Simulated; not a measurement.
# TcBr2 (1T sheet): Hubbard U and Hund's J by constrained RPA

How strongly is the local Coulomb interaction screened in TcBr2 (1T sheet)?

Method: non-magnetic LDA, then constrained RPA, plane waves, PAW.

**1. The starting structure**

The cell holds 3 atoms: 1 Tc and 2 Br. Cell: a = 3.404 Å, b = 3.404 Å, c = 30.253 Å, α = 90.0°, β = 90.0°, γ = 120.0°. Vacuum lies along c.

The structure was relaxed with LDA. The structure was generated from a model, not taken from a measurement. At the settings of the band run the largest force is still 0.12 eV/Å. The runs that relaxed it are not among those shown. The program's search for lower electronic states was switched off, so nothing shows that the state found is the lowest. The default PAW set here is soft_2. Its files were made with PBE. The Coulomb interaction is cut off across the vacuum.

**2. LDA bands and orbital weights**

This step: DFT, LDA, plane waves, PAW.

Input file input.yaml:

```yaml
crystal:
  lattice:
    - [-2.40671528, 0.0, -2.40671528]
    - [0.0, 2.40671528, 2.40671528]
    - [17.46662, 17.46662, -17.46662]
  atoms:
    - { symbol: Tc, position: [0.0, 0.0, 0.3177617107] }
    - { symbol: Br, position: [0.3333333333, 0.6666666667, 0.3703525046] }
    - { symbol: Br, position: [0.6666666667, 0.3333333333, 0.2651709169] }
  periodic: [true, true, false]
kpoints:
  mp_grid: { grid: [12, 12, 1] }
  band_path:
    path:
      - [0.0, 0.0, 0.0]
      - [0.5, 0.0, 0.0]
      - [0.33333333, 0.33333333, 0.0]
      - [0.0, 0.0, 0.0]
    npoints: 10
hamiltonian:
  xc: lda
scf:
  occupations: { method: gaussian, width: 0.08 }
  n_extra_bands: 19
  max_iter: 150
  lower_state_search: "off"
output:
  eigenvalues: true
  forces: true
  stress: true
  fatbands: true
  write_density: true
  write_potential: true
  elf: true
  volumetric_format: npy
```

The run is started by

```console
$ dft run input.yaml --threads 4 --pin off --max-ram 14745MiB --backend cpu --events-out ev --progress --plain --runs-dir out
```

Numbers of over 12 decimals in the logs are rounded to 6 here.

What it wrote:

```text
scf.n_extra_bands = 19 over 15 filled bands (N_el = 29.0): the run solves 34 bands
Engine: dft, aarch64-unknown-linux-gnu
Pseudopotentials: kind: paw
Pseudopotential: Tc, paw, valence charge 15, recommended cutoff 500 eV (normal), Tc.paw
Pseudopotential: Br, paw, valence charge 7, recommended cutoff 420 eV (normal), Br.paw
Functional definition: SPW92
  exchange = slater_x
  correlation = pw_c
Crystal: 3 atoms, lattice volume = 303.515 Å³
Basis set: ecut = 500 eV, 7755 PW (Γ)
Bands: 34, of which v1, the nominal top of the filled ones, is band 15 counted from 1 (14 counted from 0)
Symmetry: 12 space group operations
Space group: P-3m1 (ITA 164), of the structure as read, at distance tolerance 6.7e-5 Å
k-points: 19 of 144
Non-local potential: Tc, projectors of the file, l = 0: 3, l = 1: 3, l = 2: 2, l = 3: 2
Non-local potential: Br, projectors of the file, l = 0: 2, l = 1: 2, l = 2: 2
PAW form: soft (Blöchl's): semilocal exchange-correlation on the pseudo side does not see the compensation charge
PAW frozen core: Tc, regenerated for the run's functional, and the local potential with it (the file was generated under x = pbe(κ = 0.804, μ = 0.219515), c = pbe(β = 0.066725))
PAW frozen core: Br, regenerated for the run's functional, and the local potential with it (the file was generated under x = pbe(κ = 0.804, μ = 0.219515), c = pbe(β = 0.066725))
PAW one-centre angular grid: Tc, 590 points (default); XC on 64 Gauss nodes
PAW one-centre angular grid: Br, 110 points (default); XC on 64 Gauss nodes
Initial density: superposition of atomic densities (neutral atoms: chi_scale 0, normalization atom)
Initial wavefunctions: pseudopotential atomic-orbital guess
Functional: x = slater, c = lda
SCF iter   1: F=—  HF=-10669.902181 eV  |F-HF|=—  |Δ(HF+E_count)|=         —  Δρ=3.14e-2  dr2=6.99e0  ethr=3.10e-3  ⟨swp⟩=13.2  Hψ=5775  notcnv=0  defer=138
preconditioner: auto → LDOS  [metal: Δε(μ)=0.010 eV  Ē_g=14.746 eV  σ=0.080 eV  W_gap=0.07  n_scr=16 (ndim 8)  ℏωp=9.8 eV  f_vac=0.761  D(μ)=5.19/eV (n_scr^D=16)  β→1.0]
SCF iter   2: F=—  HF=-10668.957759 eV  |F-HF|=—  |Δ(HF+E_count)|=   9.44e-1  Δρ=2.28e-2  dr2=1.04e0  ethr=3.10e-3  ⟨swp⟩=4.1  Hψ=1362  notcnv=0  defer=251
SCF iter   3: F=—  HF=-10668.811845 eV  |F-HF|=—  |Δ(HF+E_count)|=   1.46e-1  Δρ=1.44e-2  dr2=6.20e-1  ethr=3.10e-3  ⟨swp⟩=3.4  Hψ=1272  notcnv=0  defer=251
SCF iter   4: F=—  HF=-10668.660129 eV  |F-HF|=—  |Δ(HF+E_count)|=   1.52e-1  Δρ=3.28e-3  dr2=2.47e-2  ethr=2.14e-3  ⟨swp⟩=3.0  Hψ=885  notcnv=0  defer=253
SCF iter   5: F=—  HF=-10668.661107 eV  |F-HF|=—  |Δ(HF+E_count)|=   9.78e-4  Δρ=7.32e-4  dr2=1.99e-3  ethr=8.50e-5  ⟨swp⟩=2.6  Hψ=1005  notcnv=0  defer=253
SCF iter   6: F=—  HF=-10668.661180 eV  |F-HF|=—  |Δ(HF+E_count)|=   7.32e-5  Δρ=1.68e-4  dr2=3.51e-5  ethr=6.86e-6  ⟨swp⟩=3.4  Hψ=934  notcnv=0  defer=255
SCF iter   7: F=—  HF=-10668.661231 eV  |F-HF|=—  |Δ(HF+E_count)|=   5.03e-5  Δρ=4.74e-5  dr2=2.16e-6  ethr=1.21e-7  ⟨swp⟩=3.4  Hψ=951  notcnv=0  defer=255
SCF iter   8: F=-10668.661244 eV  HF=-10668.661243 eV  |F-HF|=3.20e-7  |Δ(HF+E_count)|=   1.27e-5  Δρ=7.10e-6  dr2=7.80e-8  ethr=3.45e-10  ⟨swp⟩=31.6  Hψ=9814  notcnv=0
SCF 1 converged in 8 iterations: F = -10668.661244 eV  dr2 = 7.80e-8
  greatest PAW one-centre occupation: 0.990 electrons in one spin orbital (limit 2), on the Tc atom at site 0 (counted from 0), in its partial waves of l = 0
NSCF: frozen V_eff on 31 k-points
WARN: The output density's exchange-correlation potential varies sharply where the density is thin. Do not read a vacuum level from v_tot or v_xc, or from such a field of the output density. On a cell that repeats whose density bears no net charge and no dipole along the vacuum's axis use v_es (v_loc + v_h of the components); under efield.dipole_correction with no amplitude use v_es + v_field, which holds any externa [...]
SCF converged after 8 iterations
Free energy (F): -10668.661244 eV
Harris-Foulkes:  -10668.661243 eV  (|F-HF|=3.20e-7)
Internal energy: -10668.652704 eV  (E = F + TS)
E sigma→0 (E₀):  -10668.656974 eV
Entropy (-TS):   -0.008540 eV (-2.847 meV/atom)
Fermi energy:    -3.956608 eV
--- Per-component energies (eV) ---
  E_band       = -625.160246
  E_kinetic    = 897.682855
  E_local      = -48808.892901  (includes V_loc(G=0)·N_el)
  E_nonlocal   = 437.072567
  E_hartree    = 23751.045227
  E_xc         = -760.210667
  E_vxc        = -504.014468  (∫ρ·V_xc dr)
  E_paw        = -7485.873021  (= ΣΔE_a)
  E_vpaw       = -149.088366  (= ΣTr[D̂ρ^β])
  E_aug_tail   = 0.000006  (compensation charges beyond the density's cutoff)
  E_ewald      = 21299.598486
  E_core_change = 0.924744  (= ΣΔE_core)
  E_smearing   = -0.008540  (= −TS)
  E_closure    = 0.000000  (closes the sum)
  Σ components = -10668.661244   (vs F -10668.661244, Δ=0.00e0)
--- Forces (eV/Å), atoms counted from 1 ---
  atom   1  Tc     0.00000000     0.00000000     0.00000000
  atom   2  Br    -0.06973324    -0.06973324     0.06973324
  atom   3  Br     0.06973324     0.06973324    -0.06973324
  max |Σ_I F_I| component: 1.39e-17 eV/Å
--- 2D stress c σ (N/m, compression-positive) ---
        0.222832      -0.111416       0.111416
       -0.111416       0.222832       0.111416
        0.111416       0.111416       0.222832
  P = ½ c Tr σ = 0.3342 N/m
--- Band table (eV; the first three rows and the last of 19) ---
  k-point 0: bands = [... 11 lower, -6.8401, -5.6550, -5.4873, -5.4873, -2.8497, -2.8497, -1.3859 (-1.3859°), -0.5649 (-0.5671°), ... 15 higher]
  k-point 1: bands = [... 11 lower, -7.0798, -5.6392, -5.2722, -5.2396, -3.1407, -2.8844, -1.1014 (-1.1015°), -0.4136 (-0.4162°), ... 15 higher]
  k-point 2: bands = [... 11 lower, -7.4849, -5.7863, -4.9094, -4.8120, -3.4927, -2.9297, -0.4980 (-0.4983°), -0.0365 (-0.0394°), ... 15 higher]
  k-point 18: bands = [... 11 lower, -9.4732, -4.5162, -4.4709, -4.4709, -2.7365, -2.7365, 1.0762, 2.3149, ... 15 higher]
  ° read free of the cell's end (the report's vacuum.weakly_bound_levels)
```

Elapsed: 12 s, on 4 threads of Arm Neoverse V1, shared host; peak memory 0.75 GiB.

Reading the cycles: dr2 is the Hartree energy of the density residual (eV), the measure of convergence; HF is the Harris–Foulkes estimate of the energy, which meets the free energy F at convergence.

Electronic bands along the path, in eV, zero at the Fermi level:

```
  point  band 12  band 13  band 14  band 15  band 16  band 17  band 18  band 19
      Γ    -2.88    -1.70    -1.53    -1.53     1.11     1.11     2.57     3.39
halfway    -3.83    -2.08    -0.61    -0.50     0.60     1.06     4.11     4.45
      M    -4.04    -2.60    -0.01     0.28     1.30     2.00     3.78     3.91
halfway    -4.98    -1.68    -0.12     0.04     0.84     1.84     4.64     4.82
      K    -5.52    -0.56    -0.51    -0.51     1.22     1.22     5.03     6.27
halfway    -4.27    -1.51    -1.11    -0.11     0.54     1.10     4.50     4.77
      Γ    -2.88    -1.70    -1.53    -1.53     1.11     1.11     2.57     3.39
```

Of the projections kept (Tc 4d, Br 4p), the largest for each band there; the rest of the weight can lie on other orbitals:

```
point     band 12     band 13     band 14     band 15     band 16     band 17     band 18     band 19
    Γ  Br 4p 0.99  Tc 4d 0.81  Tc 4d 0.97  Tc 4d 0.97  Tc 4d 0.53  Tc 4d 0.53  Br 4p 0.07           -
    M  Br 4p 0.98  Tc 4d 0.87  Tc 4d 1.00  Tc 4d 0.89  Tc 4d 0.60  Tc 4d 0.60  Br 4p 0.01  Br 4p 0.10
    K  Br 4p 0.76  Tc 4d 0.90  Tc 4d 0.82  Tc 4d 0.82  Tc 4d 0.64  Tc 4d 0.64  Br 4p 0.11  Tc 4d 0.04
    Γ  Br 4p 0.99  Tc 4d 0.81  Tc 4d 0.97  Tc 4d 0.97  Tc 4d 0.53  Tc 4d 0.53  Br 4p 0.07           -
```

ELF in the ca plane at fractional y = 0.000, with atoms of Tc within 0.2 Å of it. It is the smooth field of the valence electrons, not physical close to the nuclei.

Ten even steps from '0' (0.00) to '9' (0.80), each cell a mean:
```
00000000000000000001237868842100000000000000
00000000000000000123323687323321000000000000
00000000000000012467762243257775310000000000
00000000000000024799985222479998521000000000
00000000000000025899985222489998631000000000
00000000000000013689974222368987420000000000
00000000000000001345542465235553100000000000
00000000000000000011224898622210000000000000
00000000000000000000138837942100000000000000
```
Columns run along c (16.0 Å, from fractional 0.03 to 0.56 of the cell), rows up along a (3.4 Å). Atoms in or near the plane, at fractional coordinates: Tc at (0.32, 0.00).

Electrostatic potential energy in the ca plane at fractional y = 0.000, with atoms of Tc within 0.2 Å of it. With pseudopotentials it is smooth inside the atoms' cores, unlike the true potential.

Ten even steps from '0' (-44 eV) to '9' (0 eV), each cell a mean:
```
99999999999999999999982000179999999999999999
99999999999999999999986201589999999999999999
99999999999999999998888777888899999999999999
99999999999999999988788999887789999999999999
99999999999999999987788999987789999999999999
99999999999999999998888888888889999999999999
99999999999999999999887534788999999999999999
99999999999999999999984000379999999999999999
99999999999999999999972000069999999999999999
```
Columns run along c (16.0 Å, from fractional 0.03 to 0.56 of the cell; values clipped at the 3rd and 97th percentile), rows up along a (3.4 Å). Atoms in or near the plane, at fractional coordinates: Tc at (0.32, 0.00).

**3. Constrained RPA: Tc t2g, bands v3 to v1, 6×6×1 mesh, medium accuracy**

Constrained RPA screens the interaction with every transition except those inside the target bands, which a later many-body model would treat itself.

This step: constrained RPA on LDA, plane waves, PAW.

input.yaml, the sections that differ from step 2:

```yaml
kpoints:
  mp_grid: { grid: [12, 12, 1] }
output:
  crpa:
    kmesh: [6, 6, 1]
    target_bands: [v3, v1]
    projections: [{ species: Tc, l: d, shell: 4, orbitals: [dxz, dyz, dxy] }]
  local_orbitals:
    kmesh: [12, 12, 1]
    orbitals: [{ species: Tc, l: d, shell: 4, orbitals: [dxz, dyz, dxy] }]
    window: { bands: [v3, v1] }
    seedname: lo
# crystal, hamiltonian, scf: as in step 2
```

What it wrote:

```text
[...]
Crystal: 3 atoms, lattice volume = 303.515 Å³
Basis set: ecut = 500 eV, 7755 PW (Γ)
Bands: 34, of which v1, the nominal top of the filled ones, is band 15 counted from 1 (14 counted from 0)
Symmetry: 12 space group operations
[...]
k-points: 19 of 144
[...]
SCF iter   1: F=—  HF=-10669.902175 eV  |F-HF|=—  |Δ(HF+E_count)|=         —  Δρ=3.14e-2  dr2=6.99e0  ethr=3.10e-3  ⟨swp⟩=13.2  Hψ=5775  notcnv=0  defer=138
[...]
SCF iter   8: F=-10668.661244 eV  HF=-10668.661243 eV  |F-HF|=3.27e-7  |Δ(HF+E_count)|=   1.27e-5  Δρ=7.09e-6  dr2=7.73e-8  ethr=3.45e-10  ⟨swp⟩=19.8  Hψ=6938  notcnv=0
SCF 1 converged in 8 iterations: F = -10668.661244 eV  dr2 = 7.73e-8
[...]
NSCF: frozen V_eff on 22 k-points
[...]
cRPA screening: q 1/36
cRPA screening: q 2/36
cRPA screening: q 8/36 (q-point 3)
cRPA screening: q 14/36 (q-point 4)
cRPA screening: q 17/36 (q-point 8)
cRPA screening: q 23/36 (q-point 9)
cRPA screening: q 35/36 (q-point 15)
SCF converged after 8 iterations
Free energy (F): -10668.661244 eV
[...]
Internal energy: -10668.652704 eV  (E = F + TS)
E sigma→0 (E₀):  -10668.656974 eV
Entropy (-TS):   -0.008540 eV (-2.847 meV/atom)
Fermi energy:    -3.956605 eV
[...]
--- Band table (eV; the first three rows and the last of 19) ---
  k-point 0: bands = [... 11 lower, -6.8401, -5.6550, -5.4873, -5.4873, -2.8497, -2.8497, -1.3859, -0.5649, ... 15 higher]
  k-point 1: bands = [... 11 lower, -7.0798, -5.6392, -5.2722, -5.2396, -3.1407, -2.8844, -1.1014, -0.4136, ... 15 higher]
  k-point 2: bands = [... 11 lower, -7.4849, -5.7863, -4.9094, -4.8120, -3.4927, -2.9297, -0.4980, -0.0365, ... 15 higher]
  k-point 18: bands = [... 11 lower, -9.4732, -4.5162, -4.4709, -4.4709, -2.7365, -2.7365, 1.0762, 2.3149, ... 15 higher]
  the weakly bound empty levels are not read free of the cell's end (no_gap_told)
--- cRPA (band scheme, projected local orbitals): target bands 13..15 (1-based), 3 Wannier function(s), 6×6×1 mesh, 30 bands' worth read of 35 solved, ecut_chi 136.0 eV, v(q+G=0) probe_charge, pair densities all_electron ---
  χ-basis size per q: N_G = 1084..1119
  window electrons = 5.0000, filled by tetrahedron_uncorrected; constrained ε̄⁻¹(q = 0, 0) head = 0.536745; min gauge Gram eig = 0.7028
  Kanamori averages over each shell's own Wannier functions (sites counted from 0, functions from 1):
    Site 0, 4D, 3 of 5 d orbitals (Wannier functions 1, 2, 3; wannier90's mr 2, 3, 5):
      screened: U = 2.7199 eV, U' = 2.0940 eV, J = 0.2904 eV
      screened, to within: U = 7.3e-3 eV, U' = 7.3e-3 eV, J = 7.4e-4 eV
      bare: V = 11.7252 eV, V' = 10.8158 eV, J = 0.4289 eV
  Hermiticity witness max|P − P†| over intra, direct and exchange elements: 1.78e-15 eV (screened), 3.52e-17 eV (bare)
  Reality witness max|Im| over intra, direct and exchange elements: 7.20e-17 eV (screened), 3.44e-17 eV (bare)
```

Elapsed: 2.5 min, on 4 threads; peak memory 1.9 GiB.

Numbers from this step:

```
U                                                 : 2.720 eV
U prime (inter-orbital)                           : 2.094 eV
J                                                 : 0.2904 eV
bare V                                            : 11.73 eV
bare J                                            : 0.4289 eV
stated bound on U                                 : 0.007300 eV
U over bare V                                     : 0.2320
electrons in the window                           : 5
head of the constrained inverse dielectric matrix : 0.5367
least eigenvalue of the projection's overlap      : 0.7028
target functions                                  : 3
bands in the sums                                 : 30
r.m.s. miss of the model bands                    : 0.003084 eV
width of the target bands                         : 2.875 eV
weight of the projected orbitals in the window    : 0.8562
```

On the Tc t2g shell, screening brings the on-site interaction from 11.7 eV down to U = 2.72 eV.

Kanamori averages over each shell's functions. Crpa shells, by row:

```
site  element  shell  orbitals  U (eV)  U' (eV)  J (eV)  bare V (eV)  bare V' (eV)  bare J (eV)  bound on U (eV)
   1       Tc     4D         3    2.72    2.094  0.2904        11.73         10.82       0.4289           0.0073
```

Density-density elements U_iijj, eV. U matrix, by row:

```
orbital  Tc1 dxz  Tc1 dyz  Tc1 dxy
Tc1 dxz     2.72    2.094    2.094
Tc1 dyz    2.094     2.72    2.094
Tc1 dxy    2.094    2.094     2.72
```

Exchange elements U_ijji, eV. J matrix, by row:

```
orbital  Tc1 dxz  Tc1 dyz  Tc1 dxy
Tc1 dxz        -     0.29     0.29
Tc1 dyz     0.29        -     0.29
Tc1 dxy     0.29     0.29        -
```

Projected local orbitals of the target window. Electronic bands along the path, in eV, zero at the Fermi level; # counts the bands kept:

```
  point     #1     #2     #3
      Γ  -1.70  -1.53  -1.53
halfway  -2.08  -0.61  -0.50
      M  -2.60  -0.01   0.28
halfway  -1.68  -0.12   0.04
      K  -0.56  -0.51  -0.51
halfway  -1.51  -1.11  -0.11
      Γ  -1.70  -1.53  -1.53
```

The same for Kohn-Sham, solved directly:

```
point     #1     #2     #3
    Γ  -1.70  -1.53  -1.53
    M  -2.60  -0.01   0.28
    K  -0.56  -0.51  -0.51
    Γ  -1.70  -1.53  -1.53
```

The first set of electronic bands as a text plot (rows in eV):

```
    0.2 |                 ********             ***
    0.1 |               **        **         **   **
    0.0 |                 ********  *
   -0.1 |             ****        ****     **       **
   -0.3 |             **             ***
   -0.4 |           **                ***             ***
   -0.5 |         **                     **
   -0.6 |         **
   -0.7 |       **                      *  **            **
   -0.9 |       **                           **
   -1.0 |     **                      **     *****
   -1.1 |                                         ***********
   -1.2 |   **                       *         ***
   -1.3 |                                         **       *****
   -1.5 | **                        *               **       ***
   -1.6 |*                                            *******   *
   -1.7 |*****                     *                         ****
   -1.8 |     **
   -1.9 |       **                *
   -2.1 |         **
   -2.2 |                       **
   -2.3 |           **
   -2.4 |             **       *
   -2.5 |               *******
         Γ                   M           K                      Γ
```

Onsite levels, by row:

```
orbital  level less Fermi level (eV)
Tc1 dxz                      -0.8558
Tc1 dyz                      -0.8558
Tc1 dxy                      -0.8558
```

Largest distinct elements between sites. Hoppings, by row:

```
   from       to     cell  distance (Å)   t (eV)
Tc1 dxy  Tc1 dxy  -1 -1 0         3.404  -0.5245
Tc1 dxz  Tc1 dxz  -1 -1 0         3.404   0.1175
Tc1 dyz  Tc1 dyz   0 -2 0         6.807  -0.0383
Tc1 dyz  Tc1 dyz    0 3 0         10.21  -0.0292
Tc1 dxz  Tc1 dxy  -1 -1 0         3.404   0.0285
Tc1 dyz  Tc1 dxz    1 1 0         3.404   0.0275
Tc1 dxz  Tc1 dxy    2 1 0         5.895   0.0156
Tc1 dxz  Tc1 dyz  -3 -1 0         9.005    0.015
Tc1 dyz  Tc1 dyz    0 4 0         13.61  -0.0113
Tc1 dxy  Tc1 dxy   -1 1 0         5.895   0.0093
Tc1 dxz  Tc1 dyz  -2 -2 0         6.807  -0.0089
Tc1 dxz  Tc1 dxz    2 1 0         5.895   0.0082
```

(Continued in part 2 of 3.)

[Paths, hosts, dates, memory and timing lines, banners, echoed tables and standing remarks are left out of the program output.]

[Logs are printed without paths, hosts, clocks, repeated set-up lines and the standing remarks that a program may print on its own settings, such as how far it seeks lower states.]

[Runs of the session that timed out or met a known fault of the program may be left out.]

[Hosts, paths, dates, database ids (printed as entryN), source tags and the programs' standing remarks are cut or masked in the printed files.]
